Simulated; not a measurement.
# Fe/AlN/Fe: point defects in the barrier, part 7 of 11

The clean Fe/AlN/Fe junction against two with a defect, one in every cell. Both electrodes are Fe bcc(001) sqrt2 x sqrt2; the barrier is AlN rock salt(001) sqrt2 x sqrt2 (non-polar). In the first transport cell, after relaxation, the nearest pair of electrode and barrier is Fe–N at 2.54 Å, at a slant, at the lower face and Fe–N at 2.54 Å, at a slant, at the upper one. The defect repeats every 4.1 Å in its plane, so the defects form a dense ordered sheet. All share a net of side 4.07 Å, which strains the lower electrode by +1.7 % and the barrier by +0.0 %, against typed lattice constants near PBE's. The first steps treat the bulk electrodes alone.

PBE DFT, plane waves, PAW files (the session's first sound run).

So far. Step 6 (Antiparallel alignment, 68 atoms, alignment …): G = 9.9e11 S/m² (1/G = 1.01 Ω µm²), 0.44 times the parallel value. The largest error estimate is 35 %, from the leads' potential steps. In the worse lead the potential repeats within 13 meV, which the program lets pass, though it still puts 35 % of error on the junction's conductance through them. The magnetoresistance is (2.2e12 − 9.9e11) / 9.9e11 = 130 %, on conductances with error estimates of 104 and 35 %.

### 8. Transmission over a wide range of energy, inserted N vacancy in the middle, gap between the electrodes 10.71 Å

This step: PBE DFT, plane waves, PAW files; ballistic transmission by layer matching between semi-infinite leads.

System of this step: Fe/AlN/Fe with N vacancy in the middle. The cell holds 67 atoms: 52 Fe, 7 N and 8 Al. Cell: a = 4.070 Å, b = 4.070 Å, c = 58.103 Å, α = 90.0°, β = 90.0°, γ = 90.0°. Regions: left electrode, 26 atoms (26 Fe); barrier, 15 atoms (7 N and 8 Al); right electrode, 26 atoms (26 Fe). Vacuum lies along c.

A wide window again for the changed junction, to set beside the clean one.

The input, input.yaml:

```yaml
crystal:
  lattice:
    - [4.07, 0.0, 0.0]
    - [0.0, 4.07, 0.0]
    - [0.0, 0.0, 58.102972316]
  atoms:
    - { symbol: Fe, position: [0.98840703, 0.01159297, 0.1204757643], spin: 2.4 }
    - { symbol: Fe, position: [0.48840703, 0.51159297, 0.1204757643], spin: 2.4 }
    - { symbol: Fe, position: [0.48840703, 0.01159297, 0.1444411399], spin: 2.4 }
    - { symbol: Fe, position: [0.98840703, 0.51159297, 0.1444411399], spin: 2.4 }
    - { symbol: Fe, position: [0.98840703, 0.01159297, 0.1684065155], spin: 2.4 }
    - { symbol: Fe, position: [0.48840703, 0.51159297, 0.1684065155], spin: 2.4 }
    - { symbol: Fe, position: [0.48840703, 0.01159297, 0.1923718911], spin: 2.4 }
    - { symbol: Fe, position: [0.98840703, 0.51159297, 0.1923718911], spin: 2.4 }
    - { symbol: Fe, position: [0.98840703, 0.01159297, 0.2163372666], spin: 2.4 }
    - { symbol: Fe, position: [0.48840703, 0.51159297, 0.2163372666], spin: 2.4 }
    - { symbol: Fe, position: [0.48840703, 0.01159297, 0.2403026422], spin: 2.4 }
    - { symbol: Fe, position: [0.98840703, 0.51159297, 0.2403026422], spin: 2.4 }
    - { symbol: Fe, position: [0.98840703, 0.01159297, 0.2642680178], spin: 2.4 }
    - { symbol: Fe, position: [0.48840703, 0.51159297, 0.2642680178], spin: 2.4 }
    - { symbol: Fe, position: [0.48840703, 0.01159297, 0.2882333933], spin: 2.4 }
    - { symbol: Fe, position: [0.98840703, 0.51159297, 0.2882333933], spin: 2.4 }
    - { symbol: Fe, position: [0.98840703, 0.01159297, 0.3121987689], spin: 2.4 }
    - { symbol: Fe, position: [0.48840703, 0.51159297, 0.3121987689], spin: 2.4 }
    - { symbol: Fe, position: [0.48840703, 0.01159297, 0.3361641445], spin: 2.4 }
    - { symbol: Fe, position: [0.98840703, 0.51159297, 0.3361641445], spin: 2.4 }
    - { symbol: Fe, position: [0.98840703, 0.01159297, 0.3601295201], spin: 2.4 }
    - { symbol: Fe, position: [0.48840703, 0.51159297, 0.3601295201], spin: 2.4 }
    - { symbol: Fe, position: [0.48840703, 0.01159297, 0.3840948956], spin: 2.4 }
    - { symbol: Fe, position: [0.98840703, 0.51159297, 0.3840948956], spin: 2.4 }
    - { symbol: Fe, position: [0.96815404, 0.96815404, 0.4084112114], spin: 2.4 }
    - { symbol: Fe, position: [0.53184596, 0.53184596, 0.4084112114], spin: 2.4 }
    - { symbol: "N", position: [0.25, 0.25, 0.4473450728] }
    - { symbol: "N", position: [0.75, 0.75, 0.4459930029] }
    - { symbol: Al, position: [0.75, 0.25, 0.4455997198] }
    - { symbol: Al, position: [0.25, 0.75, 0.4455997198] }
    - { symbol: "N", position: [0.75, 0.25, 0.4823039984] }
    - { symbol: "N", position: [0.25, 0.75, 0.4823039984] }
    - { symbol: Al, position: [0.25, 0.25, 0.4809939777] }
    - { symbol: Al, position: [0.75, 0.75, 0.4812866283] }
    - { symbol: "N", position: [0.75, 0.75, 0.5162687873] }
    - { symbol: Al, position: [0.75, 0.25, 0.5168807259] }
    - { symbol: Al, position: [0.25, 0.75, 0.5168807259] }
    - { symbol: "N", position: [0.75, 0.25, 0.5505237846] }
    - { symbol: "N", position: [0.25, 0.75, 0.5505237846] }
    - { symbol: Al, position: [0.25, 0.25, 0.555926838] }
    - { symbol: Al, position: [0.75, 0.75, 0.5527160894] }
    - { symbol: Fe, position: [0.99600082, 0.50399918, 0.5926968439], spin: 2.4 }
    - { symbol: Fe, position: [0.50399918, 0.99600082, 0.5926968439], spin: 2.4 }
    - { symbol: Fe, position: [0.5, 0.5, 0.6159051044], spin: 2.4 }
    - { symbol: Fe, position: [0.0, 0.0, 0.6159051044], spin: 2.4 }
    - { symbol: Fe, position: [0.0, 0.5, 0.6398704799], spin: 2.4 }
    - { symbol: Fe, position: [0.5, 0.0, 0.6398704799], spin: 2.4 }
    - { symbol: Fe, position: [0.5, 0.5, 0.6638358555], spin: 2.4 }
    - { symbol: Fe, position: [0.0, 0.0, 0.6638358555], spin: 2.4 }
    - { symbol: Fe, position: [0.0, 0.5, 0.6878012311], spin: 2.4 }
    - { symbol: Fe, position: [0.5, 0.0, 0.6878012311], spin: 2.4 }
    - { symbol: Fe, position: [0.5, 0.5, 0.7117666067], spin: 2.4 }
    - { symbol: Fe, position: [0.0, 0.0, 0.7117666067], spin: 2.4 }
    - { symbol: Fe, position: [0.0, 0.5, 0.7357319822], spin: 2.4 }
    - { symbol: Fe, position: [0.5, 0.0, 0.7357319822], spin: 2.4 }
    - { symbol: Fe, position: [0.5, 0.5, 0.7596973578], spin: 2.4 }
    - { symbol: Fe, position: [0.0, 0.0, 0.7596973578], spin: 2.4 }
    - { symbol: Fe, position: [0.0, 0.5, 0.7836627334], spin: 2.4 }
    - { symbol: Fe, position: [0.5, 0.0, 0.7836627334], spin: 2.4 }
    - { symbol: Fe, position: [0.5, 0.5, 0.8076281089], spin: 2.4 }
    - { symbol: Fe, position: [0.0, 0.0, 0.8076281089], spin: 2.4 }
    - { symbol: Fe, position: [0.0, 0.5, 0.8315934845], spin: 2.4 }
    - { symbol: Fe, position: [0.5, 0.0, 0.8315934845], spin: 2.4 }
    - { symbol: Fe, position: [0.5, 0.5, 0.8555588601], spin: 2.4 }
    - { symbol: Fe, position: [0.0, 0.0, 0.8555588601], spin: 2.4 }
    - { symbol: Fe, position: [0.0, 0.5, 0.8795242357], spin: 2.4 }
    - { symbol: Fe, position: [0.5, 0.0, 0.8795242357], spin: 2.4 }
magnetization:
  spin_polarized: true
kpoints:
  mp_grid: { grid: [8, 8, 1] }
scf:
  occupations: { method: fermi_dirac, width: 0.1 }
  max_iter: 150
hamiltonian:
  xc: pbe
output:
  transmission:
    kmesh: [8, 8]
    e_range: [-2.1, 2.1]
    de: 0.07
    leads: [[10, 12], [53, 55]]
  dos: { projected: true, e_range: [-6, 5], de: 0.05 }
  write_potential: true
  write_density: true
  volumetric_format: npy
  elf: true
```

Launch:

```console
$ dft run input.yaml --threads 8 --pin off --max-ram 40960MiB --backend cuda --events-out ev --progress --plain --runs-dir out --max-vram 78GiB
```

Numbers of over 12 decimals in the logs are rounded to 6 here.

Log:

```text
[...]
Crystal: 67 atoms, lattice volume = 962.470 Å³
Basis set: ecut = 420 eV, 18843 PW (Γ)
Bands: 610, of which v1, the nominal top of the filled ones, is band 446 counted from 1 (445 counted from 0)
Symmetry: 2 space group operations
[...]
k-points: 21 of 64 (time reversal used)
[...]
Starting moments: Σ|m| = 124.8 μB on 52 of 67 sites
[...]
SCF iter   1: F=—  HF=-239987.170737 eV  |F-HF|=—  |Δ(HF+E_count)|=         —  Δρ=7.58e-2 (↑5.40e-2 ↓7.58e-2)  dr2=2.40e2  dr2_m=1.34e1  M=117.898 μB ∫|m|=119.552 μB  β_m=0.30  ethr=3.10e-3  ⟨swp⟩=7.0  Hψ=104932  notcnv=0  defer=1230
[...]
SCF iter   6: F=—  HF=-239977.900508 eV  |F-HF|=—  |Δ(HF+E_count)|=   1.80e-1  Δρ=2.60e-3 (↑2.60e-3 ↓1.16e-3)  dr2=6.63e-2  dr2_m=2.50e-2  M=120.340 μB ∫|m|=126.762 μB  β_m=0.70  ethr=4.54e-5  ⟨swp⟩=2.1  Hψ=40868  notcnv=0  defer=3025
[...]
SCF iter  14: F=—  HF=-239977.907772 eV  |F-HF|=—  |Δ(HF+E_count)|=   1.37e-6  Δρ=6.62e-6 (↑6.62e-6 ↓3.90e-6)  dr2=6.50e-7  dr2_m=1.15e-7  M=120.257 μB ∫|m|=126.895 μB  β_m=0.49  ethr=3.09e-10  ⟨swp⟩=2.6  Hψ=38845  notcnv=0  defer=3035
SCF iter  15: F=—  HF=-239977.907772 eV  |F-HF|=—  |Δ(HF+E_count)|=   1.17e-7  Δρ=1.71e-6 (↑1.71e-6 ↓1.46e-6)  dr2=9.82e-8  dr2_m=1.35e-8  M=120.257 μB ∫|m|=126.895 μB  β_m=0.49  ethr=7.30e-11  ⟨swp⟩=3.2  Hψ=46631  notcnv=0  defer=3035
[...]
SCF 1 converged in 16 iterations: F = -239977.907772 eV  dr2 = 6.09e-8
[...]
SCF converged after 16 iterations
[...]
--- Transmission ---
  basis      : 145 plane waves across, 54 finite elements along
  points     : 21, standing for a mesh of 8 x 8
  on the GPU : 21 up, 21 down of these points
[...]
channels       : 4.093750e0 up, 1.843750e0 down
[...]
channels       : 4.218750e0 up, 1.843750e0 down
[...]
junction   : crystal 0 to crystal 1, 14.66 to 42.05 Å
    transmission   : 2.089418e-2 up, 3.374018e-3 down
[...]
```

It took 1.9 min on 1 × NVIDIA GB200 with 8 threads of Arm Neoverse V2, shared host; peak memory 11 GiB; 11 min of CPU time.

This step gave:

```
free energy                                : -239977.9078 eV
Fermi energy                               : 12.23 eV
magnetization                              : 120.3 μB
absolute magnetization                     : 126.9 μB
transmission at the Fermi level, spin up   : 0.02089
transmission at the Fermi level, spin down : 0.003374
potential step in the lower lead           : 61.8 meV
potential step in the upper lead           : 5.5 meV
```

Each spin. The transmission, zone mean by energy, zero at the Fermi level:

```
energy (eV)  transmission, up  transmission, down
      -2.10             0.224              0.0136
      -1.96             0.171              0.0591
      -1.89             0.187              0.0647
      -1.75             0.124              0.0659
      -1.68             0.194               0.133
      -1.54             0.171               0.103
      -1.40             0.242               0.171
      -1.33             0.256               0.133
      -1.19             0.196              0.0787
      -1.12             0.246               0.107
      -1.05             0.228              0.0959
      -0.98             0.114              0.0847
      -0.84            0.0757              0.0272
      -0.77            0.0619              0.0179
      -0.63            0.0449              0.0124
      -0.49            0.0281              0.0103
      -0.42            0.0256             0.00824
      -0.28            0.0245             0.00962
      -0.14            0.0265              0.0111
      -0.07            0.0291             0.00449
       0.00            0.0209             0.00337
       0.07            0.0192             0.00320
       0.14            0.0178             0.00374
       0.28            0.0175             0.00309
       0.42            0.0216              0.0125
       0.49            0.0254              0.0185
       0.63            0.0315              0.0455
       0.77            0.0393              0.0575
       0.84            0.0416              0.0766
       0.98            0.0486              0.0590
       1.05            0.0528              0.0841
       1.19            0.0662               0.139
       1.33            0.0844               0.158
       1.40            0.0973               0.180
       1.54             0.120              0.0856
       1.68             0.176               0.116
       1.75             0.180               0.234
       1.89             0.215               0.274
       1.96             0.232               0.291
       2.10             0.275               0.287
```

Each spin. Table of open channels, zone mean by energy, zero at the Fermi level:

```
energy (eV)  lower lead, up  upper lead, up  lower lead, down  upper lead, down
    -2.0300            3.41            3.41             0.984             0.984
    -1.7500            3.41            3.41              2.70              2.83
    -1.4700            4.09            4.09              5.08              5.20
    -1.2600            5.91            5.84              4.92              5.17
    -0.9800            6.16            6.08              4.80              5.05
    -0.7700            5.34            5.22              5.48              5.48
    -0.4900            4.72            4.72              3.38              3.38
    -0.2800            4.97            4.97              2.38              2.28
     0.0000            4.09            4.22              1.84              1.84
     0.2800            2.27            2.27              1.78              1.78
     0.4900            2.23            2.23              2.25              2.25
     0.7700            2.17            2.17              3.81              3.81
     0.9800            2.36            2.36              4.91              4.69
     1.2600            2.36            2.48                 6                 6
     1.4700            2.61            2.61              5.72              5.53
     1.7500            2.61            2.61              4.86              4.86
     2.0300            2.42            2.42              5.33              4.75
```

Transmission over k1 and k2. At 0.0000 eV from the Fermi level, spin up.

Values, 8 rows by 8 columns:
```
0.018 0.002 0.006 0.007 0.004 0.006 0.005 0.015
0.002 0.006 0.008 0.005 0.010 0.007 0.003 0.005
0.002 0.007 0.005 0.045 0.133 0.026 0.007 0.006
0.002 0.004 0.010 0.133 0.315 0.133 0.010 0.004
0.002 0.006 0.007 0.026 0.133 0.045 0.005 0.007
0.002 0.005 0.003 0.007 0.010 0.005 0.008 0.006
0.018 0.015 0.005 0.006 0.004 0.007 0.006 0.002
0.000 0.018 0.002 0.002 0.002 0.002 0.002 0.018
```
Columns: k1 (b1) from -0.5 to 0.375; rows upwards: k2 (b2) from -0.5 to 0.375.

Transmission over k1 and k2. At 0.0000 eV from the Fermi level, spin dn.

log10 of the mean of each cell; the least values stand at a floor. Values, 8 rows by 8 columns:
```
-2.1 -3.9 -4.5 -4.2 -3.0 -2.7 -3.4 -5.1
-2.6 -4.5 -5.9 -6.3 -3.7 -3.0 -4.9 -3.4
-2.4 -4.2 -6.3 -4.0 -2.7 -4.3 -3.0 -2.7
-3.7 -3.0 -3.7 -2.7 -0.9 -2.7 -3.7 -3.0
-2.4 -2.7 -3.0 -4.3 -2.7 -4.0 -6.3 -4.2
-2.6 -3.4 -4.9 -3.0 -3.7 -6.3 -5.9 -4.5
-2.1 -5.1 -3.4 -2.7 -3.0 -4.2 -4.5 -3.9
-1.9 -2.1 -2.6 -2.4 -3.7 -2.4 -2.6 -2.1
```
Columns: k1 (b1) from -0.5 to 0.375; rows upwards: k2 (b2) from -0.5 to 0.375.

Projected DOS an atom over height of the atomic layer and energy from the Fermi level. Layers: Fe2 Fe2 Fe2 Fe2 Fe2 Fe2 Fe2 Fe2 Fe2 Fe2 Fe2 Fe2 Fe2 Al2N2 Al2N2 Al2N Al2N2 Fe2 Fe2 Fe2 Fe2 Fe2 Fe2 Fe2 Fe2 Fe2 Fe2 Fe2 Fe2 Fe2; projections on atoms miss part of the total, and the computed bands can run out at the top of the range; a column is the mean of 2 neighbouring layers, the last of those left over.

Values in states/eV, 22 rows by 15 columns, each cell a mean:
```
0.14 0.13 0.12 0.12 0.12 0.13 0.18 0.17 0.17 0.12 0.12 0.12 0.12 0.13 0.14
0.16 0.16 0.15 0.15 0.15 0.15 0.17 0.15 0.17 0.15 0.15 0.15 0.15 0.16 0.16
0.19 0.20 0.20 0.20 0.19 0.20 0.16 0.21 0.18 0.19 0.19 0.19 0.19 0.19 0.18
0.26 0.27 0.26 0.25 0.26 0.27 0.21 0.29 0.28 0.26 0.26 0.26 0.27 0.27 0.26
0.27 0.29 0.27 0.27 0.28 0.31 0.21 0.25 0.30 0.30 0.28 0.28 0.28 0.30 0.28
0.81 1.01 0.97 0.99 0.97 1.04 0.39 0.27 0.46 0.97 0.97 1.00 0.99 1.01 0.80
1.65 2.08 2.19 2.13 2.16 2.08 1.01 0.18 0.74 1.99 2.11 2.08 2.16 2.06 1.62
1.62 1.28 1.19 1.24 1.24 1.19 0.83 0.07 0.70 1.20 1.22 1.18 1.18 1.23 1.56
0.85 0.67 0.76 0.75 0.73 0.69 0.51 0.05 0.65 0.65 0.71 0.73 0.74 0.65 0.84
1.24 0.66 0.68 0.71 0.67 0.60 0.37 0.02 0.57 0.63 0.67 0.70 0.70 0.66 1.24
1.07 1.18 1.11 1.11 1.13 1.26 0.70 0.02 0.80 1.30 1.17 1.11 1.13 1.18 1.10
1.77 2.57 2.74 2.73 2.76 2.50 1.09 0.05 0.93 2.44 2.75 2.77 2.74 2.63 1.81
2.78 3.10 2.85 2.88 2.83 3.06 1.46 0.16 1.22 3.03 2.90 2.84 2.86 3.13 2.81
1.95 1.32 1.39 1.38 1.33 1.31 1.06 0.15 1.05 1.35 1.34 1.36 1.39 1.31 1.91
1.72 1.33 1.28 1.30 1.33 1.36 1.18 0.15 1.37 1.36 1.29 1.28 1.26 1.32 1.69
1.87 1.65 1.75 1.70 1.72 1.60 1.03 0.31 1.08 1.49 1.71 1.72 1.74 1.65 1.85
1.53 1.58 1.55 1.54 1.50 1.57 0.91 0.46 0.97 1.56 1.48 1.49 1.52 1.55 1.50
1.10 0.77 0.73 0.75 0.76 0.85 0.74 0.54 0.72 0.84 0.74 0.76 0.75 0.76 1.10
0.93 1.00 0.98 0.98 0.95 0.93 0.51 0.37 0.44 0.93 0.95 0.97 0.95 0.98 0.92
0.41 0.58 0.55 0.55 0.54 0.47 0.38 0.41 0.35 0.50 0.54 0.54 0.54 0.57 0.40
0.20 0.22 0.20 0.21 0.21 0.21 0.31 0.42 0.36 0.22 0.21 0.21 0.21 0.22 0.19
0.15 0.17 0.17 0.17 0.16 0.17 0.25 0.27 0.24 0.17 0.17 0.17 0.17 0.17 0.15
```
Columns: height of the atomic layer (Å) from 7.7 to 50.4 (not evenly spaced); rows upwards: energy from the Fermi level (eV) from -6 to 5.

At the Fermi level the transmission is 0.021 (up) and 0.0034 (down), as a zone mean for one spin on this coarse mesh. At the Fermi level the layers of this cell's barrier hold from 0.024 to 0.11 states an eV and atom. In the worse lead the potential repeats within 62 meV, which the program flags as too much for a lead, so G carries that doubt.

(Part 7 of 11 ends here.)

[Logs are printed without paths, hosts, clocks, repeated set-up lines and the standing remarks that a program may print on its own settings, such as how far it seeks lower states.]

[Hosts, paths, dates, database ids (printed as entryN), source tags and the programs' standing remarks are cut or masked in the printed files.]
